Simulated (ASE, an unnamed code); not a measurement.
**Structural relaxation of Na2S(331) slab (63 atoms)**

How does Na2S(331) slab (63 atoms) relax, and what do bonds, charges and levels look like afterwards?

Calculated with the unnamed code; Kohn-Sham DFT, PBE, PAW (set soft_2), plane waves.

**1. Set-up**

The cell holds 63 atoms: 21 S and 42 Na. Cell: a = 13.873 Å, b = 10.341 Å, c = 23.752 Å, α = 90.0°, β = 90.0°, γ = 77.1°. It derives from Na2S (fluorite-type). Antifluorite-type Na2S (a = 6.54 Å), (331) slab of 7 repeat layers, 3 x 1 surface cells, 14 Å of vacuum; atoms within 3.15 Å of the bottom held; not relaxed, displaced by a Gaussian of 0.02 Å. Vacuum lies along c.

What the set-up can't give: Only the Γ point is sampled, in a cell whose shortest periodic width is 10 Å.

**2. Single point at the start**

The forces at the start show how far the geometry lies from a minimum of this functional.

Input file input.yaml:

```yaml
crystal:
  lattice:
    - [13.87344, 0.0, 0.0]
    - [2.31224, 10.07882, 0.0]
    - [0.0, 0.0, 23.75246]
  atoms:
    - { symbol: S, position: [0.33636, 0.98552, 0.31084] }
    - { symbol: Na, position: [0.14131, 0.14938, 0.29425] }
    - { symbol: Na, position: [0.1951, 0.83033, 0.32669] }
    - { symbol: S, position: [0.43768, 0.35989, 0.37518] }
    - { symbol: Na, position: [0.9144, 0.51531, 0.35763] }
    - { symbol: Na, position: [0.96498, 0.20174, 0.38864] }
    - { symbol: S, position: [0.21265, 0.72254, 0.43679] }
    - { symbol: Na, position: [0.35166, 0.8838, 0.42104] }
    - { symbol: Na, position: [0.40501, 0.56758, 0.45423] }
    - { symbol: S, position: [0.985, 0.09534, 0.50163] }
    - { symbol: Na, position: [0.12524, 0.25058, 0.48396] }
    - { symbol: Na, position: [0.17746, 0.93691, 0.51686] }
    - { symbol: S, position: [0.4237, 0.46323, 0.56308] }
    - { symbol: Na, position: [0.89966, 0.61914, 0.5472] }
    - { symbol: Na, position: [0.9504, 0.30166, 0.57734] }
    - { symbol: S, position: [0.1971, 0.82982, 0.62596] }
    - { symbol: Na, position: [0.33662, 0.9875, 0.61076] }
    - { symbol: Na, position: [0.39021, 0.67313, 0.64207] }
    - { symbol: S, position: [0.96713, 0.19876, 0.6886] }
    - { symbol: Na, position: [0.44285, 0.35861, 0.67416] }
    - { symbol: Na, position: [0.16195, 0.03854, 0.70506] }
    - { symbol: S, position: [0.00354, 0.98388, 0.30916] }
    - { symbol: Na, position: [0.81063, 0.14458, 0.29518] }
    - { symbol: Na, position: [0.86006, 0.83135, 0.32525] }
    - { symbol: S, position: [0.10943, 0.35556, 0.37323] }
    - { symbol: Na, position: [0.57964, 0.51301, 0.35769] }
    - { symbol: Na, position: [0.63234, 0.2019, 0.39094] }
    - { symbol: S, position: [0.87831, 0.72729, 0.43641] }
    - { symbol: Na, position: [0.01746, 0.88354, 0.41989] }
    - { symbol: Na, position: [0.07094, 0.56993, 0.45205] }
    - { symbol: S, position: [0.64956, 0.09393, 0.50073] }
    - { symbol: Na, position: [0.79035, 0.25383, 0.48688] }
    - { symbol: Na, position: [0.8433, 0.93388, 0.51504] }
    - { symbol: S, position: [0.08924, 0.46398, 0.56298] }
    - { symbol: Na, position: [0.56233, 0.61752, 0.54863] }
    - { symbol: Na, position: [0.61602, 0.30269, 0.58003] }
    - { symbol: S, position: [0.86418, 0.83206, 0.62606] }
    - { symbol: Na, position: [0.99889, 0.98961, 0.60941] }
    - { symbol: Na, position: [0.05515, 0.66999, 0.6421] }
    - { symbol: S, position: [0.6328, 0.19801, 0.68946] }
    - { symbol: Na, position: [0.10971, 0.3592, 0.67349] }
    - { symbol: Na, position: [0.82901, 0.04301, 0.70461] }
    - { symbol: S, position: [0.67003, 0.98817, 0.31045] }
    - { symbol: Na, position: [0.47668, 0.14787, 0.29415] }
    - { symbol: Na, position: [0.52992, 0.82901, 0.3263] }
    - { symbol: S, position: [0.77425, 0.35558, 0.37416] }
    - { symbol: Na, position: [0.24851, 0.51526, 0.3588] }
    - { symbol: Na, position: [0.29847, 0.19838, 0.38773] }
    - { symbol: S, position: [0.54282, 0.72643, 0.43822] }
    - { symbol: Na, position: [0.6848, 0.87952, 0.42094] }
    - { symbol: Na, position: [0.73729, 0.56812, 0.45253] }
    - { symbol: S, position: [0.31981, 0.09252, 0.50012] }
    - { symbol: Na, position: [0.45649, 0.25196, 0.48574] }
    - { symbol: Na, position: [0.50984, 0.93775, 0.51497] }
    - { symbol: S, position: [0.75692, 0.46087, 0.56334] }
    - { symbol: Na, position: [0.22768, 0.6204, 0.54636] }
    - { symbol: Na, position: [0.28026, 0.30533, 0.57854] }
    - { symbol: S, position: [0.52854, 0.82977, 0.62689] }
    - { symbol: Na, position: [0.66868, 0.99294, 0.61098] }
    - { symbol: Na, position: [0.72195, 0.6721, 0.64138] }
    - { symbol: S, position: [0.3005, 0.19962, 0.68904] }
    - { symbol: Na, position: [0.77574, 0.35626, 0.67371] }
    - { symbol: Na, position: [0.495, 0.04089, 0.7049] }
kpoints:
  mp_grid: { grid: [1, 1, 1] }
hamiltonian:
  xc: pbe
scf:
  occupations: { method: fermi_dirac, width: 0.05 }
output:
  forces: true
  populations: true
  dos:
    method: { smearing: { sigma: 0.1 } }
    de: 0.1
    projected: { site_lists: { Na: [Na], S: [S] } }
  eigenvalues: true
```

The run is started by

```
$ dft run input.yaml --threads 4 --pin off --max-ram 8192MiB --backend cpu --events-out ev --progress --plain --runs-dir out
```

Numbers of over 12 decimals in the logs are rounded to 6 here.

The log of the run:

```text
Engine: dft, aarch64-unknown-linux-gnu
Pseudopotentials: kind: paw
Pseudopotential: S, paw, valence charge 6, recommended cutoff 420 eV (normal), S.paw
Pseudopotential: Na, paw, valence charge 9, recommended cutoff 420 eV (normal), Na.paw
[... 5 lines on functional and potentials left out ...]
Crystal: 63 atoms, lattice volume = 3321.257 Å³
Basis set: ecut = 420 eV, 64937 PW (Γ), exchange–correlation on 192×144×320 points (8 copies of the dense FFT grid, shifted against one another)
Bands: 315, of which v1, the nominal top of the filled ones, is band 252 counted from 1 (251 counted from 0)
Symmetry: 1 space group operations
Space group: P1 (ITA 1), of the structure as read, at distance tolerance 1.5e-4 Å
k-points: 1
[... 5 lines on functional and potentials left out ...]
Initial density: superposition of atomic densities (neutral atoms: chi_scale 0, normalization atom), corrected by the library's trained network
Initial wavefunctions: pseudopotential atomic-orbital guess
Functional: x = pbe(κ = 0.804, μ = 0.219515), c = pbe(β = 0.066725)
SCF iter   1: F=—  HF=-81433.928195 eV  |F-HF|=—  |Δ(HF+E_count)|=         —  Δρ=6.71e-4  dr2=4.42e-2  ethr=1.77e-3  ⟨swp⟩=7.0  Hψ=1175  notcnv=0  defer=35
preconditioner: auto → Resta (q_TF=auto, 1.993 Å⁻¹)  ε∞=2.1  [insulator: Δε(μ)=1.867 eV  Ē_g=7.957 eV  σ=0.050 eV  W_gap=1.00  n_scr=444 (ndim 8)  ℏωp=8.4 eV  f_vac=0.542  D(μ)=0.00/eV (n_scr^D=0)  ε∞_Penn≈2.1  vacuum switching on, ρ_ref=4.6e-3 e/Å³]
SCF iter   2: F=—  HF=-81433.877898 eV  |F-HF|=—  |Δ(HF+E_count)|=   5.03e-2  Δρ=2.98e-4  dr2=3.90e-3  ethr=8.77e-6  ⟨swp⟩=2.0  Hψ=621  notcnv=0  defer=57
SCF iter   3: F=—  HF=-81433.879760 eV  |F-HF|=—  |Δ(HF+E_count)|=   1.86e-3  Δρ=1.24e-4  dr2=9.44e-4  ethr=7.74e-7  ⟨swp⟩=3.0  Hψ=510  notcnv=0  defer=57
SCF iter   4: F=—  HF=-81433.880924 eV  |F-HF|=—  |Δ(HF+E_count)|=   1.16e-3  Δρ=2.83e-5  dr2=5.17e-5  ethr=1.87e-7  ⟨swp⟩=2.0  Hψ=342  notcnv=0  defer=57
SCF iter   5: F=—  HF=-81433.881722 eV  |F-HF|=—  |Δ(HF+E_count)|=   7.98e-4  Δρ=1.18e-5  dr2=7.44e-6  ethr=1.03e-8  ⟨swp⟩=2.0  Hψ=342  notcnv=0  defer=57
SCF iter   6: F=—  HF=-81433.881725 eV  |F-HF|=—  |Δ(HF+E_count)|=   2.80e-6  Δρ=3.34e-6  dr2=8.01e-7  ethr=1.48e-9  ⟨swp⟩=2.0  Hψ=342  notcnv=0  defer=57
SCF iter   7: F=-81433.881726 eV  HF=-81433.881726 eV  |F-HF|=4.53e-8  |Δ(HF+E_count)|=   9.72e-7  Δρ=9.10e-7  dr2=5.12e-8  ethr=1.98e-11  ⟨swp⟩=23.0  Hψ=1787  notcnv=0
SCF 1 converged in 7 iterations: F = -81433.881726 eV  dr2 = 5.12e-8
  greatest PAW one-centre occupation: 0.999 electrons in one spin orbital (limit 2), on the Na atom at site 46 (counted from 0), in its partial waves of l = 0
SCF converged after 7 iterations
Free energy (F): -81433.881726 eV
Harris-Foulkes:  -81433.881726 eV  (|F-HF|=4.53e-8)
Internal energy: -81433.881726 eV  (E = F + TS)
E sigma→0 (E₀):  -81433.881726 eV
Entropy (-TS):   -0.000000 eV (-0.000 meV/atom)
Fermi energy:    -0.229629 eV
--- Per-component energies (eV) ---
  E_band       = -11165.051256
  E_kinetic    = 7324.817411
  E_local      = -263836.213078  (includes V_loc(G=0)·N_el)
  E_nonlocal   = 5430.303518
  E_hartree    = 122826.863841
  E_xc         = -3696.172748
  E_vxc        = -3964.894680  (∫ρ·V_xc dr)
  E_paw        = -23656.996694  (= ΣΔE_a)
  E_vpaw       = -1772.767654  (= ΣTr[D̂ρ^β])
  E_aug_tail   = -0.001114  (compensation charges beyond the density's cutoff)
  E_ewald      = 74173.517138
  E_smearing   = -0.000000  (= −TS)
  E_closure    = -0.000000  (closes the sum)
  Σ components = -81433.881726   (vs F -81433.881726, Δ=0.00e0)
--- Forces (eV/Å), atoms counted from 1 ---
  atom   1  S     -0.00546729     0.00370498     0.08485932
  atom   2  Na     0.01383437    -0.26499813     0.04002431
  atom   3  Na     0.01900956     0.53698777    -0.08875712
  atom   4  S      0.13450512     0.11368750    -0.19478640
  atom   5  Na     0.00693874    -0.39903227     0.20835876
  atom   6  Na     0.06211904    -0.19647731     0.03408684
  atom   7  S     -0.06133840    -0.01633024    -0.24004198
  atom   8  Na     0.00291618     0.11472926    -0.07594625
  atom   9  Na     0.00082648    -0.01604253    -0.06248193
  atom  10  S     -0.06381775    -0.07606658    -0.27605747
  atom  11  Na     0.03567376    -0.05750580    -0.04406953
  atom  12  Na     0.01152816     0.03640436    -0.01113690
  atom  13  S     -0.07899816     0.11335406     0.34078803
  atom  14  Na    -0.09718010     0.06593078     0.03052609
[...]
atom  62  Na    -0.01851359    -0.55145256     0.06944896
  atom  63  Na    -0.06243299     0.15507320    -0.04154706
  max |Σ_I F_I| component: 4.95e-5 eV/Å
--- Band table (eV) ---
  k-point 0: bands = ["-52.8031", "-52.7677", "-52.6926", "-52.6881", [... 299 levels ...], "4.6287", "4.6397", "4.6759", "4.7007", "4.7272", "4.8655", "4.8939", "4.9066", "4.9119", "4.9369", "4.9806", "5.0012"]
--- Löwdin populations: 63 sites ---
  site symbol       q [e]
     0      S      7.1935
     1     Na      8.3128
     2     Na      8.3408
[...]
62     Na      8.3128
  spilling = 0.003989 (of n_electrons = 504.000000)
```

It took 27 s on 4 threads of Arm Neoverse V2, shared host; peak memory 3.1 GiB; 95 s of CPU time.

In the SCF lines HF is the Harris–Foulkes energy and dr2 the Hartree energy of the density residual, in eV; the loop may stop once dr2 is under the threshold and the program's other checks hold. Hψ counts applications of the Hamiltonian.

Read from the output:

* free energy: -81433.8817 eV
* free energy per atom: -1292.6013 eV/atom
* SCF cycles: 7
* r.m.s. force component: 0.1762 eV/Å
* longest force: 0.6512 eV/Å
* Fermi energy: -0.2296 eV
* gap (highest filled to lowest empty level): 1.817 eV
* spilling of the projection: 0.003989

The r.m.s. force component of 0.18 eV/Å sets the starting point.

Neighbours are counted within 3.27 Å (Na-S).

Length of the force by element and coordination:

| element | coordination | atoms | mean length of the force (eV/Å) | spread | least | most |
| --- | --- | --- | --- | --- | --- | --- |
| Na | all | 42 | 0.258 | 0.178 | 0.0398 | 0.651 |
| Na | 3 | 18 | 0.413 | 0.164 | 0.137 | 0.651 |
| Na | 4 | 24 | 0.142 | 0.0612 | 0.0398 | 0.260 |
| S | all | 21 | 0.270 | 0.0999 | 0.0851 | 0.474 |
| S | 6 | 6 | 0.179 | 0.0446 | 0.0851 | 0.214 |
| S | 7 | 6 | 0.323 | 0.0482 | 0.262 | 0.381 |
| S | 8 | 9 | 0.294 | 0.112 | 0.103 | 0.474 |

**3. Relaxation**

The atoms are relaxed in the fixed cell, aiming at the force tolerance of the input.

input.yaml, the sections that differ from step 2:

```yaml
output:
  forces: true
relax:
  f_tol: 0.03
  max_steps: 198
  constraints:
    - { sites: [0, 1, 2, 3, 4, 5, 7, 21, 22, 23, 24, 25, 26, 28, 42, 43, 44, 45, 46, 47, 49], fix: xyz }
# crystal, kpoints, hamiltonian, scf: as in step 2
```

The log of the run:

```text
[...]
Crystal: 63 atoms, lattice volume = 3321.257 Å³
Basis set: ecut = 420 eV, 64937 PW (Γ), exchange–correlation on 192×144×320 points (8 copies of the dense FFT grid, shifted against one another)
Bands: 315, of which v1, the nominal top of the filled ones, is band 252 counted from 1 (251 counted from 0)
Symmetry: 1 space group operations
[...]
k-points: 1
[...]
SCF iter   1: F=—  HF=-81433.928195 eV  |F-HF|=—  |Δ(HF+E_count)|=         —  Δρ=6.71e-4  dr2=4.42e-2  ethr=1.77e-3  ⟨swp⟩=7.0  Hψ=1175  notcnv=0  defer=35
[...]
SCF iter   6: F=-81433.881726 eV  HF=-81433.881725 eV  |F-HF|=6.46e-7  |Δ(HF+E_count)|=   2.84e-6  Δρ=3.30e-6  dr2=7.99e-7  ethr=1.46e-9  ⟨swp⟩=2.0  Hψ=819  notcnv=0
SCF 1 converged in 6 iterations: F = -81433.881726 eV  dr2 = 7.99e-7
[...]
relax step   1: F+E_penalty+E_count = -81433.88172562 eV  Δ(F+E_penalty+E_count) = +0.000e0 eV  max|allowed force component| = 6.403e-1 eV/Å  Δτ_max = 0.0000 Å  (6 SCF iters, dr2 threshold 2.25e-5 eV, accepted)
[...]
relax step   2: F+E_penalty+E_count = -81434.34789361 eV  Δ(F+E_penalty+E_count) = -4.662e-1 eV  max|allowed force component| = 1.157e-1 eV/Å  Δτ_max = 0.1922 Å  (6 SCF iters, dr2 threshold 2.56e-5 eV, accepted)
[...]
relax step   3: F+E_penalty+E_count = -81434.39786098 eV  Δ(F+E_penalty+E_count) = -4.997e-2 eV  max|allowed force component| = 3.865e-2 eV/Å  Δτ_max = 0.1133 Å  (7 SCF iters, accepted)
[...]
relax step   4: F+E_penalty+E_count = -81434.40382874 eV  Δ(F+E_penalty+E_count) = -5.968e-3 eV  max|allowed force component| = 9.467e-3 eV/Å  Δτ_max = 0.0440 Å  (7 SCF iters, accepted)
SCF converged after 7 iterations
Free energy (F): -81434.403829 eV
[...]
Internal energy: -81434.403829 eV  (E = F + TS)
E sigma→0 (E₀):  -81434.403829 eV
Entropy (-TS):   -0.000000 eV (-0.000 meV/atom)
Fermi energy:    -0.202229 eV
[...]
--- Forces (eV/Å), atoms counted from 1 ---
  atom   1  S      0.00427309     0.01622978     0.10485085
  atom   2  Na     0.00786076    -0.26553636     0.04489996
  atom   3  Na     0.00891089     0.53534177    -0.12046704
  atom   4  S      0.11524393     0.05076936    -0.16415285
  atom   5  Na     0.01008056    -0.45730439     0.13258986
  atom   6  Na     0.06993984    -0.18403894    -0.03000262
  atom   7  S     -0.00017969    -0.00085134     0.00457418
  atom   8  Na     0.02280194     0.03689265    -0.12240417
  atom   9  Na    -0.00015949    -0.00131329     0.00024840
  atom  10  S     -0.00066336    -0.00037251     0.00155753
  atom  11  Na    -0.00018710     0.00021210    -0.00092289
  atom  12  Na    -0.00052331    -0.00056892    -0.00106750
  atom  13  S     -0.00049304     0.00146497    -0.00242149
  atom  14  Na    -0.00102762    -0.00065222    -0.00170499
[...]
atom  62  Na    -0.00175860    -0.00946745     0.00022821
  atom  63  Na    -0.00139867    -0.00144923    -0.00087272
  max |Σ_I F_I| component: 9.11e-6 eV/Å
--- Relaxed structure (4 steps of the walk, 4 accepted, 0 SCFs on fresh bases) ---
  F+E_penalty+E_count = -81434.40382874 eV   max|allowed force component| = 9.467e-3 eV/Å
  atoms:
    - { symbol: S, position: [0.33636, 0.985520, 0.310840] }
    - { symbol: Na, position: [0.14131, 0.14938, 0.294250] }
    - { symbol: Na, position: [0.195100, 0.830330, 0.326690] }
    - { symbol: S, position: [0.437680, 0.35989, 0.375180] }
[...]
- { symbol: Na, position: [0.494240, 0.031172, 0.704425] }
```

The job ended after 53 s (4 threads; peak memory 3.1 GiB).

The steps of the relaxation:

| step | energy less that of the first step (eV) | largest force component, free atoms (eV/Å) |
| --- | --- | --- |
| 1 | 0.0000 | 0.6403 |
| 2 | -0.4662 | 0.1157 |
| 3 | -0.5161 | 0.0387 |
| 4 | -0.5221 | 0.0095 |

The atoms that moved most (Å):

| atom | dx | dy | dz | length |
| --- | --- | --- | --- | --- |
| Na41 | -0.048 | -0.314 | 0.037 | 0.320 |
| Na20 | -0.043 | -0.308 | 0.028 | 0.312 |
| Na62 | -0.031 | -0.286 | 0.031 | 0.289 |
| Na39 | -0.014 | 0.149 | -0.093 | 0.176 |
| Na18 | -0.046 | 0.119 | -0.085 | 0.153 |
| Na60 | -0.017 | 0.127 | -0.074 | 0.148 |
| S61 | -0.014 | -0.142 | -0.005 | 0.143 |
| S19 | -0.010 | -0.134 | -0.001 | 0.135 |

The relaxation changed the energy by -8.29 meV/atom, and atoms moved by 0.098 Å r.m.s., 0.32 Å at most.

**4. Distances and neighbours after relaxation**

Bonds before and after, by the cutoffs listed below:

| pair | bonds before | bonds after | mean before (Å) | mean after (Å) | spread before (Å) | spread after (Å) |
| --- | --- | --- | --- | --- | --- | --- |
| Na-S | 150 | 150 | 2.832 | 2.826 | 0.029 | 0.043 |

Normalised to the volume that the atoms fill. Pair distribution functions g(r), in bins of 0.1 Å:

| r (Å) | total | Na-Na | Na-S | S-S |
| --- | --- | --- | --- | --- |
| 2.65 | 0.00 | 0.00 | 0.00 | 0.00 |
| 2.75 | 2.70 | 0.00 | 6.09 | 0.00 |
| 2.85 | 9.15 | 0.00 | 20.60 | 0.00 |
| 2.95 | 0.54 | 0.00 | 1.21 | 0.00 |
| 3.05 | 0.21 | 0.47 | 0.00 | 0.00 |
| 3.15 | 0.40 | 0.90 | 0.00 | 0.00 |
| 3.25 | 5.07 | 11.40 | 0.00 | 0.00 |
| 3.35 | 0.66 | 1.47 | 0.00 | 0.00 |
| 3.45 | 0.00 | 0.00 | 0.00 | 0.00 |
| 3.55 | 0.00 | 0.00 | 0.00 | 0.00 |
| 3.65 | 0.00 | 0.00 | 0.00 | 0.00 |
| 3.75 | 0.14 | 0.32 | 0.00 | 0.00 |
| 3.85 | 0.00 | 0.00 | 0.00 | 0.00 |
| 3.95 | 0.00 | 0.00 | 0.00 | 0.00 |
| 4.05 | 0.00 | 0.00 | 0.00 | 0.00 |
| 4.15 | 0.00 | 0.00 | 0.00 | 0.00 |
| 4.25 | 0.00 | 0.00 | 0.00 | 0.00 |
| 4.35 | 0.00 | 0.00 | 0.00 | 0.00 |
| 4.45 | 0.56 | 1.27 | 0.00 | 0.00 |
| 4.55 | 1.67 | 2.13 | 0.00 | 6.54 |
| 4.65 | 6.31 | 9.52 | 0.00 | 18.70 |
| 4.75 | 0.62 | 0.85 | 0.00 | 2.12 |
| 4.85 | 0.00 | 0.00 | 0.00 | 0.00 |
| 4.95 | 0.00 | 0.00 | 0.00 | 0.00 |
| 5.05 | 0.00 | 0.00 | 0.00 | 0.00 |
| 5.15 | 0.15 | 0.00 | 0.33 | 0.00 |
| 5.25 | 0.07 | 0.00 | 0.16 | 0.00 |
| 5.35 | 2.15 | 0.00 | 4.83 | 0.00 |
| 5.45 | 5.38 | 0.15 | 12.00 | 0.00 |
| 5.55 | 0.64 | 0.86 | 0.58 | 0.00 |
| 5.65 | 1.99 | 3.93 | 0.55 | 0.00 |
| 5.75 | 0.28 | 0.63 | 0.00 | 0.00 |
| 5.85 | 0.00 | 0.00 | 0.00 | 0.00 |
| 5.95 | 0.11 | 0.25 | 0.00 | 0.00 |
| 6.05 | 0.00 | 0.00 | 0.00 | 0.00 |
| 6.15 | 0.00 | 0.00 | 0.00 | 0.00 |
| 6.25 | 0.00 | 0.00 | 0.00 | 0.00 |
| 6.35 | 0.05 | 0.11 | 0.00 | 0.00 |
| 6.45 | 0.20 | 0.35 | 0.00 | 0.42 |
| 6.55 | 1.43 | 2.15 | 0.00 | 4.28 |
| 6.65 | 0.17 | 0.10 | 0.00 | 1.08 |
| 6.75 | 0.04 | 0.10 | 0.00 | 0.00 |
| 6.85 | 0.04 | 0.10 | 0.00 | 0.00 |
| 6.95 | 0.33 | 0.18 | 0.55 | 0.00 |

Bonds by pair of elements; cutoffs follow the first minimum of g(r), held within bounds set by covalent radii, and pairs that aren't listed don't count as bonded:

| pair A-B | cutoff (Å) | bonds | mean length (Å) | spread (Å) | shortest (Å) | B about A | A about B |
| --- | --- | --- | --- | --- | --- | --- | --- |
| Na-S | 3.27 | 150 | 2.83 | 0.043 | 2.73 | 3.57 | 7.14 |

How many atoms have how many bonded neighbours:

| element | mean | 3 | 4 | 6 | 7 | 8 |
| --- | --- | --- | --- | --- | --- | --- |
| Na | 3.57 | 18 | 24 | 0 | 0 | 0 |
| S | 7.14 | 0 | 0 | 6 | 6 | 9 |

Bond angles, per cent of each kind in bins of 5°:

| angle (°) | Na-S-Na | S-Na-S |
| --- | --- | --- |
| 65–70 | 14.3 | 0.0 |
| 70–75 | 28.6 | 0.0 |
| 75–80 | 0.0 | 0.0 |
| 80–85 | 0.6 | 0.0 |
| 85–90 | 0.0 | 0.0 |
| 90–95 | 0.0 | 0.0 |
| 95–100 | 0.0 | 0.0 |
| 100–105 | 0.2 | 0.0 |
| 105–110 | 27.4 | 64.1 |
| 110–115 | 13.5 | 33.3 |
| 115–120 | 1.3 | 2.5 |
| 120–125 | 0.0 | 0.0 |
| 125–130 | 0.0 | 0.0 |
| 130–135 | 0.0 | 0.0 |
| 135–140 | 0.0 | 0.0 |
| 140–145 | 0.0 | 0.0 |
| 145–150 | 0.0 | 0.0 |
| 150–155 | 0.0 | 0.0 |
| 155–160 | 0.0 | 0.0 |
| 160–165 | 0.0 | 0.0 |
| 165–170 | 0.0 | 0.0 |
| 170–175 | 1.3 | 0.0 |
| 175–180 | 12.8 | 0.0 |

Bond angles (no mean is given where the spread exceeds 20°):

| angle | count | mean (°) | spread (°) |
| --- | --- | --- | --- |
| Na-S-Na | 468 | - | - |
| S-Na-S | 198 | 110 | 1.4 |

Bond length by coordination (bonds to H left out):

| element | coordination | atoms | mean bond length (Å) |
| --- | --- | --- | --- |
| Na | 3 | 18 | 2.80 |
| Na | 4 | 24 | 2.84 |
| S | 6 | 6 | 2.81 |
| S | 7 | 6 | 2.81 |
| S | 8 | 9 | 2.84 |

First main peaks of g(r), for some of the pairs, lie near 3.26 Å (Na-Na), 2.82 Å (Na-S) and 4.63 Å (S-S). By these cutoffs 57 % of Na atoms have 4 and 43 % of S atoms have 8 bonded neighbours. Bonds at Na atoms with 3 neighbours average 2.80 Å, against 2.84 Å at those with 4.

(Part 1 of 2 ends here.)

[Logs are printed without paths, hosts, clocks, repeated set-up lines and the standing remarks that a program may print on its own settings, such as how far it seeks lower states.]

[Hosts, paths, dates, database ids (printed as entryN), source tags and the programs' standing remarks are cut or masked in the printed files.]
